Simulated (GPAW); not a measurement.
## Fe3 Au7 Fe3 001: which magnetic order is lowest

Aim: find out whether Fe3 Au7 Fe3 001 carries moments, and which collinear order costs least.

Program: GPAW 26.7.0. Level of theory: PBE; plane waves with GPAW's PAW setups, scalar-relativistic. Results are calculated unless marked as measured.

## 1. Set-up

The cell holds 13 atoms: 6 Fe and 7 Au. Its edges and angles: a = 2.884 Å, b = 2.884 Å, c = 33.373 Å, α = 90.0°, β = 90.0°, γ = 90.0°. ideal sites on the substrate's mesh, layer spacings from atomic volumes, unrelaxed, 12 A of vacuum. Vacuum lies along c.

As a file:

```cif
data_structure
_symmetry_space_group_name_H-M 'P 1'
_symmetry_Int_Tables_number 1
_cell_length_a 2.8836
_cell_length_b 2.8836
_cell_length_c 33.3733
_cell_angle_alpha 90.000
_cell_angle_beta 90.000
_cell_angle_gamma 90.000
_cell_volume 277.50
loop_
_atom_site_label
_atom_site_type_symbol
_atom_site_fract_x
_atom_site_fract_y
_atom_site_fract_z
_atom_site_occupancy
Fe1 Fe 0.00000 0.00000 0.17978 1
Fe2 Fe 0.50000 0.50000 0.22231 1
Fe3 Fe 0.00000 0.00000 0.26483 1
Au4 Au 0.50000 0.50000 0.31665 1
Au5 Au 0.00000 0.00000 0.37777 1
Au6 Au 0.50000 0.50000 0.43888 1
Au7 Au 0.00000 0.00000 0.50000 1
Au8 Au 0.50000 0.50000 0.56112 1
Au9 Au 0.00000 0.00000 0.62223 1
Au10 Au 0.50000 0.50000 0.68335 1
Fe11 Fe 0.00000 0.00000 0.73517 1
Fe12 Fe 0.50000 0.50000 0.77769 1
Fe13 Fe 0.00000 0.00000 0.82022 1
```

## 2. Order 1, typed as ferro ++++++

Parallel moments need no larger cell; this start tests for a ferromagnetic state only.

Contents of order1.py:

```python
import json
import numpy as np
from ase import Atoms
from ase.parallel import paropen, parprint
from gpaw import GPAW

atoms = Atoms(['Fe', 'Fe', 'Fe', 'Au', 'Au', 'Au', 'Au', 'Au', 'Au', 'Au', 'Fe', 'Fe', 'Fe'],
    cell=[[2.883581, 0.0, 0.0],
         [0.0, 2.883581, 0.0],
         [0.0, 0.0, 33.373314]],
    scaled_positions=[[0.0, 0.0, 0.179784],
         [0.5, 0.5, 0.222307],
         [0.0, 0.0, 0.264829],
         [0.5, 0.5, 0.316649],
         [0.0, 0.0, 0.377766],
         [0.5, 0.5, 0.438883],
         [0.0, 0.0, 0.5],
         [0.5, 0.5, 0.561117],
         [0.0, 0.0, 0.622234],
         [0.5, 0.5, 0.683351],
         [0.0, 0.0, 0.735171],
         [0.5, 0.5, 0.777693],
         [0.0, 0.0, 0.820216]],
    pbc=True,
    magmoms=[2.6, 2.6, 2.6, 0.0, 0.0, 0.0, 0.0, 0.0, 0.0, 0.0, 2.6, 2.6, 2.6])
atoms.calc = GPAW(mode={'name': 'pw', 'ecut': 450},
    xc='PBE',
    kpts={'size': (20, 20, 1), 'gamma': True},
    occupations={'name': 'fermi-dirac', 'width': 0.05},
    convergence={'density': 1e-05, 'energy': 1e-05},
    maxiter=200,
    mixer={'name': 'pulay', 'beta': 0.03, 'nmaxold': 8, 'weight': 100},
    symmetry={'tolerance': 1e-4},
    txt='order1.txt')
e = atoms.get_potential_energy(force_consistent=True)
res = {'free_energy': e, 'energy_sigma0': atoms.get_potential_energy(), 'fermi_energy': atoms.calc.get_fermi_level()}
res['moments'] = atoms.get_magnetic_moments().tolist()
res['total'] = atoms.get_magnetic_moment()
parprint('site moments (muB):', np.round(res['moments'], 3))
parprint(f"total moment: {res['total']:.3f} muB")
parprint(f'free energy: {e:.6f} eV')
atoms.calc.write('order1.gpw')
with paropen('results.json', 'w') as f:
    json.dump(res, f)
```

Launch:

```
OMP_NUM_THREADS=1 mpirun -n 8 gpaw python order1.py > order1.log
```

Numbers of over 12 decimals in the logs are rounded to 6 here.

The program printed:

```text
site moments (muB): [ 2.945e+00  2.415e+00  2.734e+00  6.400e-02 -4.000e-03 -1.000e-03
 -1.000e-03 -1.000e-03 -4.000e-03  6.400e-02  2.734e+00  2.415e+00
  2.945e+00]
total moment: 16.626 muB
free energy: -72.640893 eV

--- order1.txt ---
Input parameters:
  mode=PW(ecut=450),
  convergence={'density': 1e-05, 'energy': 1e-05},
  kpts=MonkhorstPack(size=(20, 20, 1), gamma=True),
  maxiter=200,
  mixer=Pulay(name='pulay', nmaxold=8, beta=0.03, weight=100, sigma=0.015, g_ss=None),
  occupations=Occupations(name='fermi-dirac', width=0.05),
  symmetry=Symmetry(tolerance=0.0001),
  xc=XC(name='PBE')

Diagonalizing LCAO Hamiltonian
Converting LCAO to pw mode
   .------.
  /|      |
 * |      |
 | |      |
 | |      |
 | |      |
 | |      |
 | |      |
 | |      |
 Fe|      |
 | | Fe   |
 | |      |
 | |      |
 Fe|      |
 | | Au   |
 | |      |
 | |      |
 Au|      |
 | |      |
 | | Au   |
 | |      |
 | |      |
 | |      |
 Au|      |
 | | Au   |
 | |      |
 | |      |
 | |      |
 Au|      |
 | | Au   |
 | |      |
 | |      |
 Fe|      |
 | | Fe   |
 | |      |
 | |      |
 Fe|      |
 | |      |
 | |      |
 | |      |
 | |      |
 | .------.
 |/      /
 *------*

Atoms  # Å, Bohr magnetons
|    | symbol |        x |        y |         z |    initial magnetic moments |
|----|--------|----------|----------|-----------|-----------------------------|
|  0 |     Fe | 0.000000 | 0.000000 |  5.999988 | ( 0.0000,  0.0000,  2.6000) |
|  1 |     Fe | 1.441790 | 1.441790 |  7.419121 | ( 0.0000,  0.0000,  2.6000) |
|  2 |     Fe | 0.000000 | 0.000000 |  8.838221 | ( 0.0000,  0.0000,  2.6000) |
|  3 |     Au | 1.441790 | 1.441790 | 10.567627 | ( 0.0000,  0.0000,  0.0000) |
|  4 |     Au | 0.000000 | 0.000000 | 12.607303 | ( 0.0000,  0.0000,  0.0000) |
|  5 |     Au | 1.441790 | 1.441790 | 14.646980 | ( 0.0000,  0.0000,  0.0000) |
|  6 |     Au | 0.000000 | 0.000000 | 16.686657 | ( 0.0000,  0.0000,  0.0000) |
|  7 |     Au | 1.441790 | 1.441790 | 18.726334 | ( 0.0000,  0.0000,  0.0000) |
|  8 |     Au | 0.000000 | 0.000000 | 20.766011 | ( 0.0000,  0.0000,  0.0000) |
|  9 |     Au | 1.441790 | 1.441790 | 22.805687 | ( 0.0000,  0.0000,  0.0000) |
| 10 |     Fe | 0.000000 | 0.000000 | 24.535093 | ( 0.0000,  0.0000,  2.6000) |
| 11 |     Fe | 1.441790 | 1.441790 | 25.954193 | ( 0.0000,  0.0000,  2.6000) |
| 12 |     Fe | 0.000000 | 0.000000 | 27.373326 | ( 0.0000,  0.0000,  2.6000) |

Unit cell  # Å
| periodic |        x |        y |         z |   lengths |    angles |
|----------|----------|----------|-----------|-----------|-----------|
|      yes | 2.883581 | 0.000000 |  0.000000 |  2.883581 | 90.000000 |
|      yes | 0.000000 | 2.883581 |  0.000000 |  2.883581 | 90.000000 |
|      yes | 0.000000 | 0.000000 | 33.373314 | 33.373314 | 90.000000 |

Number of symmetries: 16

BZ-sampling:
  Number of BZ points: 400
  Number of IBZ points: 66

  Monkhorst-Pack size: [20, 20, 1]
  Monkhorst-Pack shift: [0.025, 0.025, 0.0]

K-points  # in reciprocal-cell coordinates
|     |                                coordinates |     weight |
|-----|--------------------------------------------|------------|
|   0 | ( -0.00000000,  -0.00000000,   0.00000000) | 0.00250000 |
|   1 | (  0.05000000,  -0.00000000,   0.00000000) | 0.01000000 |
|   2 | (  0.05000000,   0.05000000,   0.00000000) | 0.01000000 |
|   3 | (  0.10000000,  -0.00000000,   0.00000000) | 0.01000000 |
|   4 | (  0.10000000,   0.05000000,   0.00000000) | 0.02000000 |
|   5 | (  0.10000000,   0.10000000,   0.00000000) | 0.01000000 |
|   6 | (  0.15000000,  -0.00000000,   0.00000000) | 0.01000000 |
|   7 | (  0.15000000,   0.05000000,   0.00000000) | 0.02000000 |
|   8 | (  0.15000000,   0.10000000,   0.00000000) | 0.02000000 |
|   9 | (  0.15000000,   0.15000000,   0.00000000) | 0.01000000 |
| ... |                                            |            |
|  65 | (  0.50000000,   0.50000000,   0.00000000) | 0.00250000 |

Plane wave coefficients: 6073
Cutoff: 450.000000 eV

Spin-components: 2 (collinear spins)
Bands:           89
Projectors:      78
Spin-degeneracy: 1
Datatype:        complex128

Parallelization:
  kpt:    8
  domain: 1
  band:   1

Density:
  Valence electrons: 125.0
  Components: 2
  Grid points: [ 15  15 168]
  Charge: 0.0  # |e|

Potential:
  Grid points: [ 15  15 168]

species:
  Fe:
    name:    Iron
    Z:       26.0
    valence: 8
    core:    18
    charge:  0.0  # [|e|]
    compensation charges:
      type: gauss
      rc: 0.33  # [Å]
      lmax: 2
    cutoffs:
      filter: 2.06  # [Å]
      core: 2.67  # [Å]
    projectors
    | kind |    occ | energy [eV] | rcut [Å] |
    |------|--------|-------------|----------|
    |   4s |  2.000 |      -5.291 |    1.164 |
    |   4p |  0.000 |      -1.326 |    1.058 |
    |   3d |  6.000 |      -7.505 |    1.058 |
    |    s |        |      21.920 |    1.164 |
    |    p |        |      25.885 |    1.058 |
    |    d |        |      19.706 |    1.058 |

    Using partial waves for Fe as LCAO basis

  Au:
    name:    Gold
    Z:       79.0
    valence: 11
    core:    68
    charge:  0.0  # [|e|]
    compensation charges:
      type: gauss
      rc: 0.42  # [Å]
      lmax: 2
    cutoffs:
      filter: 2.33  # [Å]
      core: 2.81  # [Å]
    projectors
    | kind |    occ | energy [eV] | rcut [Å] |
    |------|--------|-------------|----------|
    |   6s |  1.000 |      -5.728 |    1.323 |
    |   6p |  0.000 |      -0.775 |    1.323 |
    |   5d | 10.000 |      -6.891 |    1.323 |
    |    s |        |      21.484 |    1.323 |
    |    p |        |      26.436 |    1.323 |
    |    d |        |      20.321 |    1.323 |

    Using partial waves for Au as LCAO basis

Reference energy: -3823904.625365  # eV

eigensolver:
  PPCG
  Converge bands: occupied
  niter=2

density mixing:
  Pulay-Mixer
  Linear mixing parameters: 0.03
  Old densities: 8
  Fourier metric: weight=100, sigma=0.015

occupation numbers:
  Fermi-Dirac:
    width: 0.0500  # eV

poisson solver:
  ecut: 3600.000000  # eV

xc functional:
  name: PBE with 2 nearest neighbor stencil

convergence criteria:
- Maximum integral of absolute [dens]ity change: 1e-05 electrons / valence electron
- Maximum [total energy] change in last 3 cyles: 1e-05 eV / valence electron
- Maximum integral of absolute [eigenst]ate change: 4e-08 eV^2 / valence electron
maximum number of iterations: 200

SCF iterations
|iter     |      energy | eigst |  dens |  magmom |
|---------|-------------|-------|-------|---------|
|iter:   1|       0s | -167.589902 | +0.23 |       | +15.6139|
|iter:   2|      15s | -684.141750 | +1.89 | -0.31 | +15.1768|
|iter:   3|      30s | -140.217140 | +0.88 | -0.27 | +15.0415|
|iter:   4|      44s |  -79.441194 | +0.57 | -0.58 | +15.1212|
|iter:   5|      59s |  -98.530741 | -0.80 | -0.88 | +15.0570|
|iter:   6|      73s |  -97.764777 | -1.67 | -0.78 | +15.0045|
|iter:   7|      87s |  -81.571713 | -1.67 | -0.72 | +14.9157|
|iter:   8|     101s |  -73.397764 | -1.27 | -0.92 | +14.9097|
|iter:   9|     115s |  -88.370021 | -1.37 | -1.14 | +14.8674|
|iter:  10|     129s |  -74.818000 | -1.78 | -0.66 | +14.9817|
[... 46 iterations left out ...]
|iter:  57|     779s |  -72.602268c| -7.47c| -4.30 | +16.6252|
|iter:  58|     786s |  -72.602269c| -7.69c| -4.38 | +16.6257|
|iter:  59|     793s |  -72.602269c| -7.99c| -4.44 | +16.6258|
|iter:  60|     800s |  -72.602270c| -7.80c| -4.47 | +16.6260|
|iter:  61|     807s |  -72.602270c| -8.37c| -4.54 | +16.6260|
|iter:  62|     814s |  -72.602270c| -7.79c| -4.57 | +16.6263|
|iter:  63|     821s |  -72.602269c| -8.23c| -4.74 | +16.6263|
|iter:  64|     828s |  -72.602269c| -8.59c| -4.90 | +16.6263|
|iter:  65|     835s |  -72.602269c| -8.89c| -4.97 | +16.6264|
|iter:  66|     842s |  -72.602269c| -8.82c| -5.04c| +16.6265|

Converged in 66 steps
Energy contributions relative to reference atoms: (reference = -3823904.625365)

Energy contributions:
  Kinetic:          23.944624
  Coulomb:         -22.198465
  Zero:              1.820206
  External:          0.000000
  Xc:              -76.130009
  Entropy:          -0.077248
  Spinorbit:         0.000000
  ----------------------------
  Free energy:     -72.640893
  Extrapolated:    -72.602269

dipole moment: (-57.621396, -57.621396, -0.001631)  # |e|*Ang

Total magnetic moment: (0.000000, 0.000000, 16.626477)

Local magnetic moments
|        x |        y |         z |
|----------|----------|-----------|
| 0.000000 | 0.000000 |  2.945018 |  # Fe   0
| 0.000000 | 0.000000 |  2.415164 |  # Fe   1
| 0.000000 | 0.000000 |  2.733676 |  # Fe   2
| 0.000000 | 0.000000 |  0.064256 |  # Au   3
| 0.000000 | 0.000000 | -0.004480 |  # Au   4
| 0.000000 | 0.000000 | -0.000681 |  # Au   5
| 0.000000 | 0.000000 | -0.001269 |  # Au   6
| 0.000000 | 0.000000 | -0.000681 |  # Au   7
| 0.000000 | 0.000000 | -0.004480 |  # Au   8
| 0.000000 | 0.000000 |  0.064256 |  # Au   9
| 0.000000 | 0.000000 |  2.733676 |  # Fe  10
| 0.000000 | 0.000000 |  2.415164 |  # Fe  11
| 0.000000 | 0.000000 |  2.945018 |  # Fe  12

Fermi level: 5.772
Eigenvalues  # (at kpt = [-0.000, -0.000, 0.000])
| band index |      eig [eV] | occ [0-1] |      eig [eV] | occ [0-1] |
|------------|---------------|-----------|---------------|-----------|
|          0 |        -4.080 |     1.000 |        -4.069 |     1.000 |
|        ... |               |           |               |           |
|         57 |         3.683 |     1.000 |         6.017 |     0.007 |
|         58 |         3.683 |     1.000 |         6.038 |     0.005 |
|         59 |         3.715 |     1.000 |         6.119 |     0.001 |
|         60 |         3.908 |     1.000 |         6.119 |     0.001 |
|         61 |         3.908 |     1.000 |         6.119 |     0.001 |
|         62 |         3.921 |     1.000 |         6.119 |     0.001 |
|         63 |         3.921 |     1.000 |         6.493 |     0.000 |
|         64 |         3.936 |     1.000 |         6.757 |     0.000 |
|         65 |         4.038 |     1.000 |         6.757 |     0.000 |
|         66 |         4.038 |     1.000 |         6.808 |     0.000 |
|         67 |         4.465 |     1.000 |         6.808 |     0.000 |
|         68 |         4.868 |     1.000 |         6.937 |     0.000 |
|         69 |         4.868 |     1.000 |         7.386 |     0.000 |
|         70 |         4.870 |     1.000 |         7.386 |     0.000 |
|         71 |         4.870 |     1.000 |         7.387 |     0.000 |
|         72 |         5.144 |     1.000 |         7.387 |     0.000 |
|        ... |               |           |               |           |
|         88 |        16.154 |     0.000 |        16.320 |     0.000 |

No gap
No difference between direct/indirect transitions
```

Elapsed: 14 min, on 8 MPI ranks of Arm Neoverse V2, shared host; peak memory 3.3 GiB.

Spin moment in the augmentation sphere by atom:

```tsv
atom	spin moment in the augmentation sphere (μB)
Fe1	2.95
Fe2	2.42
Fe3	2.73
Au4	0.06
Au5	0.00
Au6	0.00
Au7	0.00
Au8	0.00
Au9	0.00
Au10	0.06
Fe11	2.73
Fe12	2.42
Fe13	2.95
```

Numbers from this step:

```yaml
magnetization: 16.63 μB
final_state: ferromagnetic
```

After 66 cycles the largest moment stands at 2.95 μB.

(Continued in part 2 of 2.)

[Logs and program files are shortened in this print: banners, set-up blocks, solver, clock and traceback lines can be left out without a mark of their own.]

[Logs are printed without paths, hosts, clocks, repeated set-up lines and the standing remarks that a program may print on its own settings, such as how far it seeks lower states.]

[Hosts, paths, dates, database ids (printed as entryN), source tags and the programs' standing remarks are cut or masked in the printed files.]

[Where a cell is said to come from a database of computed structures, the database is the Materials Project.]
